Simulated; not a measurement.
## Is TaCuB in the AlB2 type a stable metal?

The plan: relax TaCuB in the AlB2 type, check its phonons, and, if the lattice is stable, compute its Eliashberg function and ρ(T).

Main program and level: unnamed code; DFT PBEsol, scalar-relativistic, plane waves, PAW; PAW set soft_1.

The structure was built from a prototype and need not be the compound's stable phase.

**1. The starting structure**

It takes space group P-6m2 (No. 187, hexagonal). Conventional cell: a = 3.436 Å, b = 3.436 Å, c = 3.608 Å, α = 90.00°, β = 90.00°, γ = 120.00°. Ta has 6 Cu at 2.68 Å and 6 B at 2.68 Å nearest. B has 3 Cu at 1.98 Å and 6 Ta at 2.68 Å nearest. Nearest to Cu lie 3 B at 1.98 Å and 6 Ta at 2.68 Å. Farther neighbours are not listed.

Coordinates:

```cif
data_structure
_symmetry_space_group_name_H-M 'P-6m2'
_symmetry_Int_Tables_number 187
_cell_length_a 3.4362
_cell_length_b 3.4362
_cell_length_c 3.6080
_cell_angle_alpha 90.000
_cell_angle_beta 90.000
_cell_angle_gamma 120.000
_cell_volume 36.89
loop_
_atom_site_label
_atom_site_type_symbol
_atom_site_symmetry_multiplicity
_atom_site_Wyckoff_symbol
_atom_site_fract_x
_atom_site_fract_y
_atom_site_fract_z
_atom_site_occupancy
Ta1 Ta 1 a 0.00000 0.00000 0.00000 1
B1 B 1 d 0.33333 0.66667 0.50000 1
Cu1 Cu 1 f 0.66667 0.33333 0.50000 1
```

**2. Rough relaxation**

The start is far from rest, so a relaxation with loose thresholds does the first part.

input.yaml

```yaml
crystal:
  lattice:
    - [3.4362, 0.0, 0.0]
    - [-1.7181, 2.97583, 0.0]
    - [0.0, 0.0, 3.60801]
  atoms:
    - { symbol: Ta, position: [0.0, 0.0, 0.0] }
    - { symbol: B, position: [0.33333333, 0.66666667, 0.5] }
    - { symbol: Cu, position: [0.66666667, 0.33333333, 0.5] }
kpoints:
  mp_grid: { grid: [6, 6, 6] }
hamiltonian:
  xc: pbesol
  pseudopotentials: { kind: paw, paw: { folder: soft_1 }, xc_functional: pbe }
scf:
  occupations: { method: gaussian, width: 0.1 }
output:
  forces: true
  stress: true
  eigenvalues: true
relax:
  adjacent_minimum: "off"
  f_tol: 0.05
  max_steps: 80
  cell: { stress_tol: 0.5 }
```

Launch:

```
> dft run input.yaml --threads 4 --pin off --max-ram 12288MiB --backend cpu --events-out ev --progress --plain --runs-dir out
```

Numbers of over 12 decimals in the logs are rounded to 6 here.

What it wrote:

```text
The last accepted step is kept in <dir> (removed where the run ends without a failure and the disk answers)
Engine: dft, aarch64-unknown-linux-gnu
Pseudopotentials: kind: paw
Pseudopotential: Ta, paw, valence charge 13, recommended cutoff 420 eV (normal), soft_1/Ta.paw
Pseudopotential: B, paw, valence charge 3, recommended cutoff 420 eV (normal), soft_1/B.paw
Pseudopotential: Cu, paw, valence charge 19, recommended cutoff 420 eV (normal), soft_1/Cu.paw
Functional definition: PBEsol
  exchange = pbesol_x
  correlation = pbesol_c
Crystal: 3 atoms, lattice volume = 36.894 Å³
Basis set: ecut = 420 eV, 721 PW (Γ), exchange–correlation on 48×48×50 points (8 copies of the dense FFT grid, shifted against one another)
Bands: 22, of which v1, the nominal top of the filled ones, is band 18 counted from 1 (17 counted from 0)
Symmetry: 12 space group operations
Space group: P-6m2 (ITA 187), of the structure as read, at distance tolerance 3.3e-5 Å
k-points: 28 of 216 (time reversal used)
Non-local potential: Ta, projectors of the file, l = 0: 3, l = 1: 2, l = 2: 2, l = 3: 1
Non-local potential: B, projectors of the file, l = 0: 2, l = 1: 2, l = 2: 1
Non-local potential: Cu, projectors of the file, l = 0: 3, l = 1: 2, l = 2: 3, l = 3: 1
PAW form: soft (Blöchl's): semilocal exchange-correlation on the pseudo side does not see the compensation charge
PAW frozen core: Ta, regenerated for the run's functional, and the local potential with it (the file was generated under x = pbe(κ = 0.804, μ = 0.219515), c = pbe(β = 0.066725))
PAW frozen core: B, regenerated for the run's functional, and the local potential with it (the file was generated under x = pbe(κ = 0.804, μ = 0.219515), c = pbe(β = 0.066725))
PAW frozen core: Cu, regenerated for the run's functional, and the local potential with it (the file was generated under x = pbe(κ = 0.804, μ = 0.219515), c = pbe(β = 0.066725))
PAW one-centre angular grid: Ta, 590 points (default); XC on 64 Gauss nodes
PAW one-centre angular grid: B, 110 points (default); XC on 64 Gauss nodes
PAW one-centre angular grid: Cu, 590 points (default); XC on 64 Gauss nodes
Initial density: superposition of atomic densities (chi_scale 0.1, normalization cell, long waves kept (reshape's long-wave potential 0.00 eV rms))
Initial wavefunctions: pseudopotential atomic-orbital guess
Functional: x = pbesol(κ = 0.804, μ = 0.123457), c = pbesol(β = 0.046)
SCF iter   1: F=—  HF=-16557.951455 eV  |F-HF|=—  |Δ(HF+E_count)|=         —  Δρ=6.79e-1  dr2=1.24e2  ethr=3.10e-3  ⟨swp⟩=4.1  Hψ=2238  notcnv=0
preconditioner: auto → none  [metal: Δε(μ)=0.036 eV  Ē_g=6.259 eV  σ=0.100 eV  W_gap=0.20  n_scr=8 (ndim 8)  ℏωp=26.6 eV  f_vac=0.000  D(μ)=4.80/eV (n_scr^D=70)  sad-step TF]
SCF iter   2: F=—  HF=-16551.993836 eV  |F-HF|=—  |Δ(HF+E_count)|=    5.96e0  Δρ=3.30e-1  dr2=3.21e1  ethr=3.10e-3  ⟨swp⟩=2.3  Hψ=1462  notcnv=0  defer=3
SCF iter   3: F=—  HF=-16549.496680 eV  |F-HF|=—  |Δ(HF+E_count)|=    2.50e0  Δρ=1.27e-1  dr2=4.68e0  ethr=3.10e-3  ⟨swp⟩=2.0  Hψ=1218  notcnv=0  defer=5
SCF iter   4: F=—  HF=-16549.083758 eV  |F-HF|=—  |Δ(HF+E_count)|=   4.13e-1  Δρ=5.27e-2  dr2=9.58e-1  ethr=3.10e-3  ⟨swp⟩=2.0  Hψ=980  notcnv=0  defer=6
SCF iter   5: F=—  HF=-16548.964434 eV  |F-HF|=—  |Δ(HF+E_count)|=   1.19e-1  Δρ=9.95e-3  dr2=4.58e-2  ethr=2.74e-3  ⟨swp⟩=2.1  Hψ=943  notcnv=0  defer=7
SCF iter   6: F=—  HF=-16548.957623 eV  |F-HF|=—  |Δ(HF+E_count)|=   6.81e-3  Δρ=2.14e-3  dr2=1.60e-3  ethr=1.31e-4  ⟨swp⟩=1.8  Hψ=883  notcnv=0  defer=6
SCF iter   7: F=—  HF=-16548.957584 eV  |F-HF|=—  |Δ(HF+E_count)|=   3.91e-5  Δρ=1.21e-3  dr2=4.69e-4  ethr=4.58e-6  ⟨swp⟩=1.1  Hψ=612  notcnv=0  defer=6
SCF iter   8: F=—  HF=-16548.957527 eV  |F-HF|=—  |Δ(HF+E_count)|=   5.74e-5  Δρ=2.98e-4  dr2=2.76e-5  ethr=1.34e-6  ⟨swp⟩=2.0  Hψ=703  notcnv=0  defer=7
SCF iter   9: F=—  HF=-16548.957516 eV  |F-HF|=—  |Δ(HF+E_count)|=   1.06e-5  Δρ=1.67e-4  dr2=9.13e-6  ethr=7.88e-8  ⟨swp⟩=1.2  Hψ=621  notcnv=0  defer=7
SCF iter  10: F=-16548.957515 eV  HF=-16548.957515 eV  |F-HF|=4.95e-8  |Δ(HF+E_count)|=   1.24e-6  Δρ=1.50e-5  dr2=5.93e-8  ethr=2.86e-10  ⟨swp⟩=4.6  Hψ=2555  notcnv=0
SCF 1 converged in 10 iterations: F = -16548.957515 eV  dr2 = 5.93e-8
  greatest PAW one-centre occupation: 0.999 electrons in one spin orbital (limit 2), on the Cu atom at site 2 (counted from 0), in its partial waves of l = 0
relax step   1: F+E_penalty+E_count = -16548.95751492 eV  Δ(F+E_penalty+E_count) = +0.000e0 eV  max|allowed force component| = 1.727e-16 eV/Å  Δτ_max = 0.0000 Å  P = -12.771 GPa  Ω = 36.894 Å³  (10 SCF iters, dr2 threshold 1.00e-7 eV, accepted)
Crystal: 3 atoms, lattice volume = 34.767 Å³
Basis set: ecut = 420 eV, 671 PW (Γ), exchange–correlation on 48×48×50 points (8 copies of the dense FFT grid, shifted against one another)
Initial density: handed on by an earlier stage of this run
Initial wavefunctions: those handed on with the density
iter 1 solved again at ethr=8.41e-4 eV; its pass at ethr=3.10e-3 eV (dr2=2.94e-1 eV) is discarded
SCF iter   1: F=—  HF=-16549.197507 eV  |F-HF|=—  |Δ(HF+E_count)|=         —  Δρ=3.34e-2  dr2=2.96e-1  ethr=8.41e-4  ⟨swp⟩=1.0  Hψ=3185  notcnv=0
preconditioner: auto → none  [metal: Δε(μ)=0.016 eV  Ē_g=7.512 eV  σ=0.100 eV  W_gap=0.09  n_scr=8 (ndim 8)  ℏωp=27.5 eV  f_vac=0.000  D(μ)=1.85/eV (n_scr^D=20)]
SCF iter   2: F=—  HF=-16549.153321 eV  |F-HF|=—  |Δ(HF+E_count)|=   4.42e-2  Δρ=4.44e-3  dr2=3.62e-3  ethr=8.41e-4  ⟨swp⟩=2.0  Hψ=929  notcnv=0
SCF iter   3: F=—  HF=-16549.150431 eV  |F-HF|=—  |Δ(HF+E_count)|=   2.89e-3  Δρ=2.16e-3  dr2=1.60e-3  ethr=1.03e-5  ⟨swp⟩=2.0  Hψ=1327  notcnv=0
SCF iter   4: F=—  HF=-16549.150302 eV  |F-HF|=—  |Δ(HF+E_count)|=   1.29e-4  Δρ=6.37e-4  dr2=3.58e-5  ethr=4.57e-6  ⟨swp⟩=2.0  Hψ=757  notcnv=0  defer=2
SCF iter   5: F=—  HF=-16549.150386 eV  |F-HF|=—  |Δ(HF+E_count)|=   8.39e-5  Δρ=1.32e-4  dr2=9.49e-6  ethr=1.02e-7  ⟨swp⟩=2.0  Hψ=1093  notcnv=0  defer=2
SCF iter   6: F=—  HF=-16549.150381 eV  |F-HF|=—  |Δ(HF+E_count)|=   4.21e-6  Δρ=3.33e-5  dr2=4.38e-7  ethr=2.71e-8  ⟨swp⟩=2.0  Hψ=932  notcnv=0  defer=2
SCF iter   7: F=-16549.150381 eV  HF=-16549.150381 eV  |F-HF|=2.96e-9  |Δ(HF+E_count)|=   5.86e-8  Δρ=4.82e-6  dr2=5.13e-9  ethr=8.57e-10  ⟨swp⟩=4.8  Hψ=2027  notcnv=0
SCF 2 converged in 7 iterations: F = -16549.150381 eV  dr2 = 5.13e-9
relax step   2: F+E_penalty+E_count = -16549.15038126 eV  Δ(F+E_penalty+E_count) = -1.929e-1 eV  max|allowed force component| = 3.022e-16 eV/Å  Δτ_max = 0.0000 Å  P = -0.816 GPa  Ω = 34.767 Å³  energy of the carried Pulay correction = +1.277e-3 eV  (7 SCF iters, dr2 threshold 3.00e-7 eV, accepted)
Crystal: 3 atoms, lattice volume = 33.541 Å³
Basis set: ecut = 420 eV, 647 PW (Γ), exchange–correlation on 48×48×50 points (8 copies of the dense FFT grid, shifted against one another)
iter 1 solved again at ethr=2.72e-4 eV; its pass at ethr=3.10e-3 eV (dr2=9.53e-2 eV) is discarded
SCF iter   1: F=—  HF=-16549.209328 eV  |F-HF|=—  |Δ(HF+E_count)|=         —  Δρ=1.86e-2  dr2=9.58e-2  ethr=2.72e-4  ⟨swp⟩=1.0  Hψ=3187  notcnv=0
preconditioner: auto → none  [metal: Δε(μ)=0.052 eV  Ē_g=7.838 eV  σ=0.100 eV  W_gap=0.27  n_scr=8 (ndim 8)  ℏωp=27.9 eV  f_vac=0.000  D(μ)=1.78/eV (n_scr^D=20)]
SCF iter   2: F=—  HF=-16549.194462 eV  |F-HF|=—  |Δ(HF+E_count)|=   1.49e-2  Δρ=3.10e-3  dr2=1.81e-3  ethr=2.72e-4  ⟨swp⟩=2.1  Hψ=863  notcnv=0
SCF iter   3: F=—  HF=-16549.193555 eV  |F-HF|=—  |Δ(HF+E_count)|=   9.07e-4  Δρ=1.47e-3  dr2=6.80e-4  ethr=5.16e-6  ⟨swp⟩=2.0  Hψ=1151  notcnv=0
SCF iter   4: F=—  HF=-16549.193534 eV  |F-HF|=—  |Δ(HF+E_count)|=   2.02e-5  Δρ=4.95e-4  dr2=2.36e-5  ethr=1.94e-6  ⟨swp⟩=2.0  Hψ=736  notcnv=0  defer=1
SCF iter   5: F=—  HF=-16549.193557 eV  |F-HF|=—  |Δ(HF+E_count)|=   2.26e-5  Δρ=9.96e-5  dr2=4.20e-6  ethr=6.75e-8  ⟨swp⟩=2.0  Hψ=1082  notcnv=0  defer=1
SCF iter   6: F=-16549.193555 eV  HF=-16549.193555 eV  |F-HF|=2.32e-8  |Δ(HF+E_count)|=   1.95e-6  Δρ=9.97e-6  dr2=3.09e-8  ethr=8.57e-10  ⟨swp⟩=3.4  Hψ=2614  notcnv=0
SCF 3 converged in 6 iterations: F = -16549.193555 eV  dr2 = 3.09e-8
relax step   3: F+E_penalty+E_count = -16549.19355514 eV  Δ(F+E_penalty+E_count) = -4.317e-2 eV  max|allowed force component| = 2.837e-16 eV/Å  Δτ_max = 0.0000 Å  P = +7.376 GPa  Ω = 33.541 Å³  energy of the carried Pulay correction = +2.004e-3 eV  (6 SCF iters, dr2 threshold 3.00e-7 eV, accepted)
[...]
relax step   4: F+E_penalty+E_count = -16549.21235777 eV  Δ(F+E_penalty+E_count) = -1.880e-2 eV  max|allowed force component| = 6.168e-17 eV/Å  Δτ_max = 0.0000 Å  P = +1.510 GPa  Ω = 34.278 Å³  energy of the carried Pulay correction = +1.516e-3 eV  (6 SCF iters, dr2 threshold 3.00e-7 eV, accepted)
[...]
relax step   5: F+E_penalty+E_count = -16549.21393262 eV  Δ(F+E_penalty+E_count) = -1.575e-3 eV  max|allowed force component| = 2.467e-17 eV/Å  Δτ_max = 0.0000 Å  P = +0.058 GPa  Ω = 34.459 Å³  energy of the carried Pulay correction = +1.388e-3 eV  (6 SCF iters, dr2 threshold 3.00e-7 eV, accepted)
Basis set: ecut = 420 eV, 665 PW (Γ), exchange–correlation on 48×48×48 points (8 copies of the dense FFT grid, shifted against one another)
Initial wavefunctions: pseudopotential atomic-orbital guess (no wavefunctions were taken with the density)
iter 1 solved again at ethr=1.29e-8 eV; its pass at ethr=3.10e-3 eV (dr2=4.53e-6 eV) is discarded
SCF iter   1: F=—  HF=-16549.213268 eV  |F-HF|=—  |Δ(HF+E_count)|=         —  Δρ=6.14e-4  dr2=3.16e-6  ethr=1.29e-8  ⟨swp⟩=3.0  Hψ=4038  notcnv=0
preconditioner: auto → none  [metal: Δε(μ)=0.023 eV  Ē_g=7.750 eV  σ=0.100 eV  W_gap=0.13  n_scr=8 (ndim 8)  ℏωp=27.6 eV  f_vac=0.000  D(μ)=1.80/eV (n_scr^D=20)]
SCF iter   2: F=—  HF=-16549.213269 eV  |F-HF|=—  |Δ(HF+E_count)|=   1.13e-6  Δρ=3.08e-4  dr2=9.54e-7  ethr=9.02e-9  ⟨swp⟩=1.0  Hψ=616  notcnv=0
SCF iter   3: F=—  HF=-16549.213272 eV  |F-HF|=—  |Δ(HF+E_count)|=   3.42e-6  Δρ=5.35e-5  dr2=3.80e-7  ethr=2.72e-9  ⟨swp⟩=2.0  Hψ=801  notcnv=0
iter 4 did not close the SCF: its close was put off for the readings that it lacked (scf_convergence_deferred on its scf_iter line)
SCF iter   4: F=-16549.213272 eV  HF=-16549.213272 eV  |F-HF|=1.38e-10  |Δ(HF+E_count)|=   5.65e-8  Δρ=2.28e-6  dr2=5.10e-10  ethr=1.09e-9  ⟨swp⟩=2.0  Hψ=822  notcnv=0
iter 5 did not close the SCF: its close was put off for the readings that it lacked (scf_convergence_deferred on its scf_iter line)
SCF iter   5: F=-16549.213272 eV  HF=-16549.213272 eV  |F-HF|=3.64e-12  |Δ(HF+E_count)|=  2.51e-10  Δρ=4.37e-7  dr2=2.47e-11  ethr=1.46e-12  ⟨swp⟩=2.1  Hψ=1086  notcnv=0
SCF iter   6: F=-16549.213272 eV  HF=-16549.213272 eV  |F-HF|=3.64e-12  |Δ(HF+E_count)|=  1.09e-11  Δρ=1.62e-7  dr2=1.18e-12  ethr=1.00e-12  ⟨swp⟩=1.3  Hψ=1385  notcnv=0
SCF 6 converged in 6 iterations: F = -16549.213272 eV  dr2 = 1.18e-12
relax step   6: F+E_penalty+E_count = -16549.21327211 eV  Δ(F+E_penalty+E_count) = +6.605e-4 eV  max|allowed force component| = 3.084e-17 eV/Å  Δτ_max = 0.0000 Å  P = +0.041 GPa  Ω = 34.459 Å³  stress off target by 4.54e-1 GPa  SCF on the basis re-selected at this cell (its energy is not comparable with the rows above)  (6 SCF iters)
basis re-selected at this cell: Δ(F+E_penalty+E_count) = +6.605e-4 eV, ΔP = -0.016 GPa vs the last step (what re-selecting the basis moved, of the pressure what is left beyond the Pulay correction that the steps carried, after the strain that the cell walked since its last selection, with what the two solves' SCF thresholds leave and, on support functions, any second-order correction that the steps lacked; it is no measure of the basis error at this ecutwfc). The dense FFT grid was sized anew with the basis: this SCF ran on 24×24×24 points, the steps before it on 24×24×25, so part of this shift can come from that change (see relax.cell in the input reference). [rest of the remark cut]
SCF converged after 6 iterations
Free energy (F): -16549.213272 eV
Harris-Foulkes:  -16549.213272 eV  (|F-HF|=3.64e-12)
Internal energy: -16549.204287 eV  (E = F + TS)
E sigma→0 (E₀):  -16549.208779 eV
Entropy (-TS):   -0.008985 eV (-2.995 meV/atom)
Fermi energy:    17.563958 eV
--- Per-component energies (eV) ---
  E_band       = -454.946820
  E_kinetic    = 705.703394
  E_local      = -5732.750089  (includes V_loc(G=0)·N_el)
  E_nonlocal   = 877.299866
  E_hartree    = 2445.047426
  E_xc         = -422.636050
  E_vxc        = -364.413458  (∫ρ·V_xc dr)
  E_paw        = -10025.755383  (= ΣΔE_a)
  E_vpaw       = -830.882551  (= ΣTr[D̂ρ^β])
  E_aug_tail   = 0.001085  (compensation charges beyond the density's cutoff)
  E_ewald      = -4396.549162
  E_core_change = 0.434626  (= ΣΔE_core)
  E_smearing   = -0.008985  (= −TS)
  E_closure    = -0.000000  (closes the sum)
  Σ components = -16549.213272   (vs F -16549.213272, Δ=0.00e0)
--- Forces (eV/Å), atoms counted from 1 ---
  atom   1  Ta    -0.00000000     0.00000000     0.00000000
  atom   2  B      0.00000000     0.00000000     0.00000000
  atom   3  Cu     0.00000000     0.00000000     0.00000000
  max |Σ_I F_I| component: 3.70e-17 eV/Å
--- Stress (GPa, compression-positive) ---
        0.288649       0.000000       0.000000
        0.000000       0.288649       0.000000
        0.000000       0.000000      -0.454173
  P = ⅓ Tr σ = 0.0410 GPa (0.410 kbar)
--- Band table (eV; the first three rows and the last of 28) ---
  k-point 0: bands = [... 14 lower, 16.4724, 16.4724, 16.8895, 18.5839, 20.3467, 20.3467, 23.0703, 23.5658]
  k-point 1: bands = [... 14 lower, 16.2299, 16.8250, 16.8250, 18.7074, 19.7298, 19.7298, 23.2606, 23.5120]
  k-point 2: bands = [... 14 lower, 14.8868, 17.8439, 17.8439, 19.0390, 19.0390, 20.0556, 22.0298, 22.0298]
  k-point 27: bands = [... 14 lower, 14.3390, 15.3206, 15.6285, 16.1698, 21.0418, 23.1717, 23.2681, 23.4484]
--- Relaxed structure (5 steps of the walk, 5 accepted, 1 SCFs on fresh bases) ---
  F+E_penalty+E_count = -16549.21327211 eV   max|allowed force component| = 3.084e-17 eV/Å   (the final SCF, on the basis selected at the relaxed cell)
  cell:  # Å, volume = 34.4594 Å³
    - [3.483136, 0, 0.0]
    - [-1.741568, 3.016484, 0.0]
    - [0.0, 0.0, 3.279718]
  atoms:
    - { symbol: Ta, position: [0, 0, 0.0] }
    - { symbol: B, position: [0.333333, 0.666667, 0.500000] }
    - { symbol: Cu, position: [0.666667, 0.333333, 0.500000] }
```

Elapsed: 5.2 s, on 4 threads of Arm Neoverse V1, shared host; peak memory 0.36 GiB; 18 s of CPU time.

Relaxation path:

| step | energy less that of the first step (eV) | largest force component (eV/Å) | pressure (GPa) | volume (Å³) |
| --- | --- | --- | --- | --- |
| 1 | 0.0000 | 0.0000 | -12.77 | 36.89 |
| 2 | -0.1929 | 0.0000 | -0.82 | 34.77 |
| 3 | -0.2360 | 0.0000 | 7.38 | 33.54 |
| 4 | -0.2548 | 0.0000 | 1.51 | 34.28 |
| 5 | -0.2564 | 0.0000 | 0.06 | 34.46 |
| 6* | -0.2558 | 0.0000 | 0.04 | 34.46 |

Relaxation steps marked * repeat the geometry before them on a plane-wave basis chosen anew for their cell, so energy and pressure can jump there.

The run keeps the 12 symmetry operations that it works with, so distortions that break them were not tested.

| conventional cell, symmetrised | before | after | change |
| --- | --- | --- | --- |
| a (Å) | 3.436 | 3.483 | +1.4 % |
| b (Å) | 3.436 | 3.483 | +1.4 % |
| c (Å) | 3.608 | 3.280 | -9.1 % |
| volume (Å³/atom) | 12.30 | 11.49 | -6.6 % |

Final coordinates:

```xyz
3
Lattice="3.4831 0.0000 0.0000 -1.7416 3.0165 0.0000 0.0000 0.0000 3.2797" Properties=species:S:1:pos:R:3 pbc="T T T"
Ta    0.0000    0.0000    0.0000
B     0.0000    2.0110    1.6399
Cu    1.7416    1.0055    1.6399
```

This step gave:

* pressure: 0.04104 GPa
* volume per atom: 11.49 Å³/atom
* metallic on mesh: yes
* gap on the k-mesh: 0 eV

The largest force is now zero by symmetry and the largest stress component 0.45 GPa.

**3. Relaxation**

Lattice constant and positions set the bands and the force constants, so the cell is relaxed first.

input.yaml, the sections that differ from step 2:

```yaml
crystal:
  lattice:
    - [3.4831356548, 0.0, 0.0]
    - [-1.7415678274, 3.0164839619, 0.0]
    - [0.0, 0.0, 3.2797181428]
  atoms:
    - { symbol: Ta, position: [0.0, 0.0, 0.0] }
    - { symbol: B, position: [0.3333333333, 0.6666666667, 0.5] }
    - { symbol: Cu, position: [0.6666666667, 0.3333333333, 0.5] }
kpoints:
  mp_grid: { grid: [9, 9, 10] }
relax:
  adjacent_minimum: "off"
  f_tol: 0.005
  max_steps: 80
  cell: { stress_tol: 0.05 }
# hamiltonian, scf, output: as in step 2
```

What it wrote:

```text
[the first part of the log is left out]
  E_paw        = -10025.714951  (= ΣΔE_a)
  E_vpaw       = -830.815573  (= ΣTr[D̂ρ^β])
  E_aug_tail   = 0.001093  (compensation charges beyond the density's cutoff)
  E_ewald      = -4396.106579
  E_core_change = 0.434626  (= ΣΔE_core)
  E_smearing   = -0.006269  (= −TS)
  E_closure    = 0.000000  (closes the sum)
  Σ components = -16549.220175   (vs F -16549.220175, Δ=0.00e0)
[...]
--- Stress (GPa, compression-positive) ---
       -0.002166      -0.000000       0.000000
       -0.000000      -0.002166       0.000000
        0.000000       0.000000       0.007004
  P = ⅓ Tr σ = 0.0009 GPa (0.009 kbar)
--- Band table (eV; the first three rows and the last of 72) ---
[...]
--- Relaxed structure (4 steps of the walk, 4 accepted, 1 SCFs on fresh bases) ---
[...]
cell:  # Å, volume = 34.4682 Å³
    - [3.474272, 0, -1.8181705619268362e-19]
    - [-1.737136, 3.008808, 0]
    - [-1.7119881536692673e-19, 0, 3.297316]
  atoms:
    - { symbol: Ta, position: [0, 0, 0] }
    - { symbol: B, position: [0.333333, 0.666667, 0.5] }
    - { symbol: Cu, position: [0.666667, 0.333333, 0.5] }
```

It took 8.8 s on 4 threads; peak memory 0.42 GiB.

Step by step:

| step | energy less that of the first step (eV) | largest force component (eV/Å) | pressure (GPa) | volume (Å³) |
| --- | --- | --- | --- | --- |
| 1 | 0.0000 | 0.0000 | -0.07 | 34.46 |
| 2 | -0.0007 | 0.0000 | -0.65 | 34.56 |
| 3 | -0.0010 | 0.0000 | -0.11 | 34.48 |
| 4 | -0.0010 | 0.0000 | 0.00 | 34.47 |
| 5 | -0.0010 | 0.0000 | 0.00 | 34.47 |

The log counts 1 steps on a newly chosen plane-wave basis, not all of them marked here; energy and pressure can jump at such steps.

| conventional cell, symmetrised | before | after | change |
| --- | --- | --- | --- |
| a (Å) | 3.483 | 3.474 | -0.3 % |
| b (Å) | 3.483 | 3.474 | -0.3 % |
| c (Å) | 3.280 | 3.297 | +0.5 % |
| volume (Å³/atom) | 11.49 | 11.49 | +0.0 % |

Final coordinates:

```xyz
3
Lattice="3.4743 0.0000 0.0000 -1.7371 3.0088 0.0000 0.0000 0.0000 3.2973" Properties=species:S:1:pos:R:3 pbc="T T T"
Ta    0.0000    0.0000    0.0000
B     0.0000    2.0059    1.6487
Cu    1.7371    1.0029    1.6487
```

Numbers from this step:

| Property | Result |
| --- | --- |
| pressure | 8.91e-4 GPa |

The largest force is now zero by symmetry and the largest stress component 0.0070 GPa.

[end of part 1 of 3]

[Logs are printed without paths, hosts, clocks, repeated set-up lines and the standing remarks that a program may print on its own settings, such as how far it seeks lower states.]

[Hosts, paths, dates, database ids (printed as entryN), source tags and the programs' standing remarks are cut or masked in the printed files.]
